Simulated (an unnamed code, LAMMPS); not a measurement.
# In2O3 with crystalline order left by the classical run (100 atoms) in motion, part 3 of 3

Wanted: a short trajectory of In2O3 with crystalline order left by the classical run (100 atoms) with its pair distributions.

unnamed code; Kohn-Sham DFT, RPBE, PAW (set soft_2), plane waves.

The cell: 40 In and 60 O. The quench rate of 20 K/ps is orders of magnitude faster than experiment. The starting topology of bonds comes from the classical model. Only the Γ point is sampled, in a cell whose shortest periodic width is 11 Å.

So far. Step 4 (Dynamics started at 900 K): Over the second half of 90 fs the temperature averages 455 K, rising from about 396 to 513 K (means over the first and last quarter of that half). The conserved energy stays within 0.080 meV/atom, peak to peak. From first frame to last In has the largest mean square displacement, 0.050 Å² at the end; the farthest move is 0.53 Å. The mean temperature of 455 K lies well off the 900 K of the input, so the thermostat hasn't yet brought the run to equilibrium.

### Step 6. Single point at the last frame

The last frame is solved once more, with the analyses that the dynamics left out.

Contents of input.yaml:

```yaml
crystal:
  lattice:
    - [11.2005, 0.0, 0.0]
    - [0.0, 11.2005, 0.0]
    - [0.0, 0.0, 11.2005]
  atoms:
    - { symbol: In, position: [0.37416, 0.35092, 0.89429] }
    - { symbol: In, position: [0.39402, 0.44431, 0.40239] }
    - { symbol: In, position: [0.13132, 0.53654, 0.45971] }
    - { symbol: In, position: [0.87617, 0.54372, 0.064] }
    - { symbol: In, position: [0.63503, 0.38541, 0.10904] }
    - { symbol: In, position: [0.91205, 0.57542, 0.70475] }
    - { symbol: In, position: [0.67274, 0.50465, 0.4397] }
    - { symbol: In, position: [0.94647, 0.13887, 0.06729] }
    - { symbol: In, position: [0.85131, 0.85011, 0.96955] }
    - { symbol: In, position: [0.61092, 0.64124, 0.96155] }
    - { symbol: In, position: [0.87921, 0.32163, 0.27828] }
    - { symbol: In, position: [0.62243, 0.45347, 0.75386] }
    - { symbol: In, position: [0.45533, 0.95741, 0.90919] }
    - { symbol: In, position: [0.16814, 0.10951, 0.83613] }
    - { symbol: In, position: [0.87316, 0.2419, 0.6007] }
    - { symbol: In, position: [0.16852, 0.90966, 0.04695] }
    - { symbol: In, position: [0.16729, 0.82246, 0.74646] }
    - { symbol: In, position: [0.35297, 0.01275, 0.59116] }
    - { symbol: In, position: [0.61758, 0.22191, 0.36653] }
    - { symbol: In, position: [0.40576, 0.93563, 0.26196] }
    - { symbol: In, position: [0.42406, 0.73919, 0.48988] }
    - { symbol: In, position: [0.14997, 0.30059, 0.62102] }
    - { symbol: In, position: [0.43807, 0.26933, 0.62786] }
    - { symbol: In, position: [0.92666, 0.33093, 0.8726] }
    - { symbol: In, position: [0.88259, 0.72319, 0.46935] }
    - { symbol: In, position: [0.14635, 0.18769, 0.37842] }
    - { symbol: In, position: [0.63179, 0.79076, 0.72417] }
    - { symbol: In, position: [0.9097, 0.93798, 0.66729] }
    - { symbol: In, position: [0.13696, 0.61769, 0.94459] }
    - { symbol: In, position: [0.89054, 0.96459, 0.30418] }
    - { symbol: In, position: [0.36364, 0.5665, 0.70162] }
    - { symbol: In, position: [0.14642, 0.88378, 0.43622] }
    - { symbol: In, position: [0.37331, 0.56718, 0.10561] }
    - { symbol: In, position: [0.67116, 0.71273, 0.24993] }
    - { symbol: In, position: [0.14811, 0.71232, 0.23031] }
    - { symbol: In, position: [0.36465, 0.18418, 0.12721] }
    - { symbol: In, position: [0.14007, 0.40986, 0.16995] }
    - { symbol: In, position: [0.63839, 0.03099, 0.15282] }
    - { symbol: In, position: [0.6464, 0.99279, 0.52203] }
    - { symbol: In, position: [0.68157, 0.10403, 0.83077] }
    - { symbol: O, position: [0.27359, 0.92691, 0.86434] }
    - { symbol: O, position: [0.47101, 0.53326, 0.85739] }
    - { symbol: O, position: [0.97073, 0.1415, 0.26381] }
    - { symbol: O, position: [0.56329, 0.85556, 0.19454] }
    - { symbol: O, position: [0.05136, 0.59409, 0.12815] }
    - { symbol: O, position: [0.49967, 0.1199, 0.24336] }
    - { symbol: O, position: [0.47358, 0.92354, 0.45334] }
    - { symbol: O, position: [0.28741, 0.79788, 0.34578] }
    - { symbol: O, position: [0.74721, 0.84436, 0.57701] }
    - { symbol: O, position: [0.44708, 0.36817, 0.0969] }
    - { symbol: O, position: [0.07364, 0.99062, 0.72099] }
    - { symbol: O, position: [0.81972, 0.97797, 0.10705] }
    - { symbol: O, position: [0.83189, 0.18083, 0.90956] }
    - { symbol: O, position: [0.07054, 0.25494, 0.78596] }
    - { symbol: O, position: [0.5367, 0.98704, 0.72887] }
    - { symbol: O, position: [0.71229, 0.05071, 0.35265] }
    - { symbol: O, position: [0.34131, 0.98528, 0.10493] }
    - { symbol: O, position: [0.5618, 0.6498, 0.38844] }
    - { symbol: O, position: [0.72041, 0.247, 0.19527] }
    - { symbol: O, position: [0.25634, 0.84368, 0.58878] }
    - { symbol: O, position: [0.96159, 0.74705, 0.66639] }
    - { symbol: O, position: [0.05423, 0.68536, 0.40149] }
    - { symbol: O, position: [0.81369, 0.56824, 0.52466] }
    - { symbol: O, position: [0.08733, 0.89808, 0.22821] }
    - { symbol: O, position: [0.30741, 0.58049, 0.51468] }
    - { symbol: O, position: [0.77949, 0.91538, 0.82069] }
    - { symbol: O, position: [0.71021, 0.62771, 0.77901] }
    - { symbol: O, position: [0.56455, 0.8025, 0.90649] }
    - { symbol: O, position: [0.31752, 0.38528, 0.72353] }
    - { symbol: O, position: [0.48983, 0.69114, 0.65403] }
    - { symbol: O, position: [0.71766, 0.45925, 0.96424] }
    - { symbol: O, position: [0.26571, 0.72546, 0.06966] }
    - { symbol: O, position: [0.22733, 0.45626, 0.99504] }
    - { symbol: O, position: [0.78195, 0.31447, 0.44783] }
    - { symbol: O, position: [0.53973, 0.44544, 0.57918] }
    - { symbol: O, position: [0.23229, 0.25204, 0.22373] }
    - { symbol: O, position: [0.96575, 0.33713, 0.08226] }
    - { symbol: O, position: [0.27488, 0.52371, 0.27126] }
    [... 16 atom lines left out ...]
    - { symbol: O, position: [0.55867, 0.27297, 0.78435] }
    - { symbol: O, position: [0.95373, 0.5413, 0.88265] }
    - { symbol: O, position: [0.19442, 0.63915, 0.77405] }
    - { symbol: O, position: [0.52595, 0.14548, 0.52465] }
    - { symbol: O, position: [0.04555, 0.47247, 0.61334] }
    - { symbol: O, position: [0.09263, 0.07392, 0.99834] }
kpoints:
  mp_grid: { grid: [1, 1, 1] }
hamiltonian:
  xc: rpbe
scf:
  occupations: { method: fermi_dirac, width: 0.025 }
output:
  forces: true
  stress: true
  populations: true
  dos:
    method: { smearing: { sigma: 0.15 } }
    de: 0.1
    projected: { site_lists: { In: [In], O: [O] } }
  eigenvalues: true
  write_density: true
  write_potential: true
  volumetric_format: npy
```

On the command line:

```console
$ dft run input.yaml --threads 4 --pin off --max-ram 8192MiB --backend cpu --events-out ev --progress --plain --runs-dir out
```

Numbers of over 12 decimals in the logs are rounded to 6 here.

What it wrote:

```text
[...]
Crystal: 100 atoms, lattice volume = 1405.116 Å³
Basis set: ecut = 420 eV, 27609 PW (Γ), exchange–correlation on 150×150×150 points (8 copies of the dense FFT grid, shifted against one another)
Bands: 540, of which v1, the nominal top of the filled ones, is band 440 counted from 1 (439 counted from 0)
Symmetry: 1 space group operations
[...]
k-points: 1
[...]
SCF iter   1: F=—  HF=-258389.399763 eV  |F-HF|=—  |Δ(HF+E_count)|=         —  Δρ=5.90e-3  dr2=4.72e-1  ethr=1.77e-3  ⟨swp⟩=6.0  Hψ=2000  notcnv=0  defer=1
[...]
SCF iter  11: F=-258389.307447 eV  HF=-258389.307447 eV  |F-HF|=2.61e-8  |Δ(HF+E_count)|=   4.17e-7  Δρ=2.02e-6  dr2=5.67e-8  ethr=1.14e-11  ⟨swp⟩=15.0  Hψ=4252  notcnv=0
SCF 1 converged in 11 iterations: F = -258389.307447 eV  dr2 = 5.67e-8
[...]
SCF converged after 11 iterations
Free energy (F): -258389.307447 eV
[...]
Internal energy: -258389.307441 eV  (E = F + TS)
E sigma→0 (E₀):  -258389.307444 eV
Entropy (-TS):   -0.000006 eV (-0.000 meV/atom)
Fermi energy:    8.203997 eV
[...]
--- Forces (eV/Å), atoms counted from 1 ---
  atom   1  In     0.64768186     0.29217943     1.78422583
  atom   2  In    -0.32796438     0.40873846    -0.21010481
  atom   3  In    -0.66385737    -1.56663845     0.42619729
  atom   4  In    -0.61953823     0.38231050    -0.06300304
  atom   5  In    -0.84139267     0.73000897     1.18160667
  atom   6  In    -1.12349386    -0.79007502    -0.06003690
  atom   7  In    -0.86686521    -1.74910679    -0.30866742
  atom   8  In    -2.13823999     0.20491933     1.22559717
  atom   9  In     1.29166580    -0.31569358     0.61136605
  atom  10  In     0.84397529    -1.25833258     0.04627729
  atom  11  In    -0.27977675     0.30559689     0.37177027
  atom  12  In     1.64018238    -0.07716854     0.56230431
  atom  13  In    -1.06484948    -0.72464674     0.02028936
  atom  14  In     1.47859758    -0.62012081     0.08701393
[...]
atom  99  O      1.25439448    -0.88686699    -0.74380196
  atom 100  O      0.50952839    -0.61055370     0.13867924
  max |Σ_I F_I| component: 3.60e-5 eV/Å
--- Stress (GPa, compression-positive) ---
        1.360669       0.464189       0.413812
        0.464189       5.190375      -2.868957
        0.413812      -2.868957       5.509157
  P = ⅓ Tr σ = 4.0201 GPa (40.201 kbar)
--- Band table (eV) ---
[...]
--- Löwdin populations: 100 sites ---
  site symbol       q [e]
     0     In     11.8388
     1     In     11.8161
     2     In     11.8172
[...]
99      O      6.7751
  spilling = 0.003153 (of n_electrons = 880.000000)
```

Run time: 35 s. Hardware: 4 threads of Arm Neoverse V2, shared host; peak memory 2.2 GiB.

Read from the output:

* free energy: -258389.3074 eV
* free energy per atom: -2583.8931 eV/atom
* SCF cycles: 11
* pressure: 4.02 GPa
* r.m.s. force component: 0.7407 eV/Å
* longest force: 2.992 eV/Å
* Fermi energy: 8.204 eV
* gap (highest filled to lowest empty level): 0.6179 eV
* spilling of the projection: 0.003153

Neighbours are counted within 2.77 Å (O-In), the cutoffs taken from the dynamics.

Length of the force by element and coordination:

| element | coordination | atoms | mean length of the force (eV/Å) | spread | least | most |
| --- | --- | --- | --- | --- | --- | --- |
| In | all | 40 | 1.44 | 0.552 | 0.507 | 2.99 |
| In | 4 | 2 | 1.66 | 0.201 | 1.46 | 1.86 |
| In | 5 | 7 | 1.47 | 0.689 | 0.565 | 2.47 |
| In | 6 | 31 | 1.41 | 0.528 | 0.507 | 2.99 |
| O | all | 60 | 0.976 | 0.461 | 0.234 | 2.39 |
| O | 3 | 16 | 1.10 | 0.476 | 0.296 | 2.17 |
| O | 4 | 39 | 0.976 | 0.455 | 0.234 | 2.39 |
| O | 5 | 5 | 0.586 | 0.09 | 0.466 | 0.707 |

Löwdin charges by element and coordination (they lack the spilled electrons, 0.028 e an atom on average):

| element | coordination | atoms | mean charge (e) | spread | least | most |
| --- | --- | --- | --- | --- | --- | --- |
| In | all | 40 | 1.19 | 0.0213 | 1.15 | 1.23 |
| In | 4 | 2 | 1.22 | 0.0011 | 1.21 | 1.22 |
| In | 5 | 7 | 1.19 | 0.0197 | 1.16 | 1.22 |
| In | 6 | 31 | 1.18 | 0.0205 | 1.15 | 1.23 |
| O | all | 60 | -0.744 | 0.0142 | -0.775 | -0.706 |
| O | 3 | 16 | -0.760 | 0.0108 | -0.775 | -0.741 |
| O | 4 | 39 | -0.738 | 0.0108 | -0.765 | -0.706 |
| O | 5 | 5 | -0.745 | 0.0062 | -0.753 | -0.735 |

States in the cell by windows of 1 eV, zero at the Fermi level; the larger projections on atomic orbitals stand beside the total:

| from (eV) | to (eV) | total | O p | In p | In s | O s | In d |
| --- | --- | --- | --- | --- | --- | --- | --- |
| -18 | -17 | 80.4 | 0.3 | 9.7 | 2.9 | 59.3 | 8.1 |
| -17 | -16 | 32.7 | 0.1 | 3.9 | 0.6 | 24.9 | 3.2 |
| -16 | -14 | 0.0 | 0.0 | 0.0 | 0.0 | 0.0 | 0.0 |
| -14 | -13 | 119.3 | 2.5 | 0.4 | 0.1 | 0.6 | 115.7 |
| -13 | -12 | 254.0 | 3.3 | 1.4 | 0.4 | 5.4 | 243.6 |
| -12 | -11 | 26.6 | 0.4 | 0.4 | 0.2 | 3.7 | 22.0 |
| -11 | -7 | 0.0 | 0.0 | 0.0 | 0.0 | 0.0 | 0.0 |
| -7 | -6 | 1.3 | 0.8 | 0.1 | 0.4 | 0.0 | 0.0 |
| -6 | -5 | 33.7 | 20.6 | 1.9 | 9.7 | 0.7 | 0.6 |
| -5 | -4 | 38.0 | 23.9 | 3.0 | 8.6 | 1.7 | 0.7 |
| -4 | -3 | 55.3 | 40.9 | 9.1 | 2.8 | 1.4 | 0.9 |
| -3 | -2 | 68.8 | 56.9 | 8.5 | 1.0 | 0.9 | 1.1 |
| -2 | -1 | 96.7 | 87.7 | 5.0 | 0.7 | 0.7 | 1.8 |
| -1 | 0 | 66.2 | 63.1 | 0.8 | 0.2 | 0.2 | 1.3 |
| 0 | 1 | 2.0 | 0.3 | 0.0 | 1.2 | 0.4 | 0.0 |
| 1 | 2 | 0.0 | 0.0 | 0.0 | 0.0 | 0.0 | 0.0 |
| 2 | 3 | 7.9 | 2.9 | 1.4 | 2.4 | 1.1 | 0.0 |
| 3 | 4 | 15.9 | 5.2 | 2.9 | 5.9 | 1.7 | 0.0 |
| 4 | 5 | 28.0 | 8.5 | 4.8 | 11.9 | 2.3 | 0.1 |

Between -19 and -18 eV lie 7 more states.

The levels nearest the highest filled one (over half full), pooled over k-points and spins:

| level less the highest filled one (eV) | occupation |
| --- | --- |
| -0.185 | 2 |
| -0.177 | 2 |
| -0.145 | 2 |
| -0.130 | 2 |
| -0.0907 | 2 |
| 0 | 2 |
| 0.618 | 0 |
| 2.97 | 0 |
| 3.05 | 0 |
| 3.21 | 0 |
| 3.30 | 0 |
| 3.40 | 0 |

Valence density in the ac plane at fractional y = 0.580, with atoms of In and O within 0.2 Å of it. It is the smooth field of the valence electrons, not physical close to the nuclei.

Ten steps, logarithmic in the rise over the least value, from '_' (0 e/Å³) to '@' (10 e/Å³), each cell a mean:
```
::::==##%%##++--....____........::--++****==::........::------::
==--==##%%##++--..______..::--------==++++--::..______..--==++++
++----++**++--::..______..--++**++--------::::....____..--**####
==::..::::----::....__..::==****++--::..::------::..__..--++****
::..__..::======--::::::----====--::....--==****==::....----==--
::____..--==++==----++****++--::........--==****==--::==**##**==
::..____..--------==##@@@@##==::........::--====--::--**@@@@@@**
::..______......::==##@@@@##==::....____............--**%%@@%%**
::......________..--++****==::......____________....::--++**++--
..........____..::====----::......____________..--======--::::..
......::::::::--++####**--..________________..::++##%%**==::..__
....--++**++--==**%%@@##==::________......::::--**%%%%##==::____
..::++##%%##++--++####++--....__....::::--====--==++**++--..____
..::==**##**==::::----::........::--==--======--::::::::..______
..::----==--::............__....--======------::....____________
__............::::::....______..::------::::......______________
________....::--==++--::..______......................__________
______......::==++++==::..________............::------..________
..::::::....::--====--::::......::----::......::--==--::..____..
++****==::......::::==++++==----++####++--......::--::::......::
##%%%%**--........--**%%@@##++==##%%%%**--..__....::--====----==
**####++--........==##@@@@%%++==++####++--..____..::++##%%**====
--====--::::......::++####**--::--------::........--++%%%%##++--
..::--==++==--::....::----::......::--====--::....::==****++--::
```
Columns run along a (11.2 Å), rows up along c (11.2 Å). Atoms in or near the plane, at fractional coordinates: In at (0.91, 0.70), In at (0.36, 0.70), In at (0.37, 0.11), O at (0.05, 0.13), O at (0.81, 0.52), O at (0.31, 0.51), O at (0.55, 0.14).

Electrostatic potential energy in the ac plane at fractional y = 0.580, with atoms of In and O within 0.2 Å of it. With pseudopotentials it is smooth inside the atoms' cores, unlike the true potential.

Ten even steps from '0' (-33 eV) to '9' (14 eV), each cell a mean:
```
98410037899999998731257999877889
88410037899999998743358999999866
78742368999999657877789999999512
89988889999999536998899999999745
99999888998778889999985589987778
89999878874224799999984489852125
79999999840001589999998999620002
79999999840001589999999999720002
89999999874225799999999999863246
99999999987778999999999998788888
99887889622589999999999972138999
98632368300289999998878850018999
87410147733699999998655775479999
98510158999999999987644689999999
98765678999999999988766789999999
99988899999999999999888899999999
99999999889999999999999999999999
99999998668999999999999999999999
99999999888888999999999999999999
74579999986435786226999999988899
30049999862000473003999998755688
51269999851000376337999997310158
88888889873112588888889987200047
98754578887667888864578998522368
```
Columns run along a (11.2 Å; values clipped at the 3rd and 97th percentile), rows up along c (11.2 Å). Atoms in or near the plane, at fractional coordinates: In at (0.91, 0.70), In at (0.36, 0.70), In at (0.37, 0.11), O at (0.05, 0.13), O at (0.81, 0.52), O at (0.31, 0.51), O at (0.55, 0.14).

Mean Löwdin charges: In +1.19, O -0.74 e (they miss 0.32 % of the electrons, so they add up to more than the cell's charge). The largest share in the top eV of filled states is O p (95 % of the projected weight), and in the lowest eV of empty states In s (61 % of the projected weight).

The surroundings of In13, picked at random, nearest first, numbered as they follow in the input and with coordinates relative to it.

| atom | x | y | z | distance (Å) | bonds | Löwdin charge (e) | Fx | Fy | Fz (eV/Å) |
| --- | --- | --- | --- | --- | --- | --- | --- | --- | --- |
| In13 | 0.00 | 0.00 | 0.00 | 0.00 | 5 | 1.22 | -1.06 | -0.72 | 0.02 |
| O94 | 1.35 | 1.33 | 0.82 | 2.07 | 3 | -0.75 | 0.04 | 0.27 | 0.11 |
| O68 | 1.22 | -1.74 | -0.03 | 2.12 | 3 | -0.77 | -0.88 | 1.25 | -0.53 |
| O41 | -2.04 | -0.34 | -0.50 | 2.12 | 4 | -0.75 | 0.27 | 0.45 | 0.26 |
| O55 | 0.91 | 0.33 | -2.02 | 2.24 | 5 | -0.74 | -0.28 | -0.33 | -0.24 |
| O57 | -1.28 | 0.31 | 2.19 | 2.56 | 4 | -0.74 | -0.79 | 0.37 | -1.43 |
| O92 | -1.52 | 2.55 | 0.44 | 3.00 | 3 | -0.76 | -0.13 | -0.05 | -0.95 |
| In40 | 2.53 | 1.64 | -0.88 | 3.14 | 6 | 1.21 | -0.04 | -0.04 | -1.32 |
| In27 | 1.98 | -1.87 | -2.07 | 3.42 | 6 | 1.19 | 0.42 | 0.86 | 0.54 |
| In38 | 2.05 | 0.82 | 2.73 | 3.51 | 6 | 1.19 | 1.27 | -0.46 | 0.39 |

The column of bonds counts only the pairs O-In within 2.77 Å; other neighbours, such as metal atoms beside each other in a compound, aren't counted, and periodic images can show an atom twice.

### Step 7. Outcome

* mean temperature, second half: 455.3 K
* temperature swing, second half: 46.23 K
* mean pressure, second half: 4.196 GPa
* slope of the conserved energy against time, by least squares: 0.1711 meV/atom/ps
* free energy per atom: -2583.8931 eV/atom
* pressure: 4.02 GPa
* r.m.s. force component: 0.7407 eV/Å
* gap (highest filled to lowest empty level): 0.6179 eV
* wall time of the 3 DFT runs: 19 min

Over the second half of 90 fs the temperature averages 455 K, rising from about 396 to 513 K (means over the first and last quarter of that half). The conserved energy stays within 0.080 meV/atom, peak to peak. The mean temperature of 455 K lies well off the 900 K of the input, so the thermostat hasn't yet brought the run to equilibrium. The count of bonds goes from 227 in the first frame to 229 in the last, by one set of cutoffs: 4 pairs passed out of them and 6 came within. The run spans 0.09 ps, too short for its means to be equilibrium values. With the cutoffs above, 78 % of In atoms have 6 and 65 % of O atoms have 4 bonded neighbours. The highest filled and lowest empty levels differ by 0.618 eV (at Γ alone); a semilocal functional tends to put such gaps too low. In a disordered cell it changes from sample to sample, and tail or defect levels can set it.

What to keep in mind: The network of bonds at the start is that of the classical potential that made the cell; in DFT 4 of its 227 bonded pairs passed out of the cutoffs and 6 came within them. The stress is far from hydrostatic: its diagonal is 1.4, 5.2, 5.5 GPa, compression counted positive. The pressure of 4.0 GPa is that of one thermal frame at a volume set beforehand, without the kinetic term.

[Logs are printed without paths, hosts, clocks, repeated set-up lines and the standing remarks that a program may print on its own settings, such as how far it seeks lower states.]

[Hosts, paths, dates, database ids (printed as entryN), source tags and the programs' standing remarks are cut or masked in the printed files.]
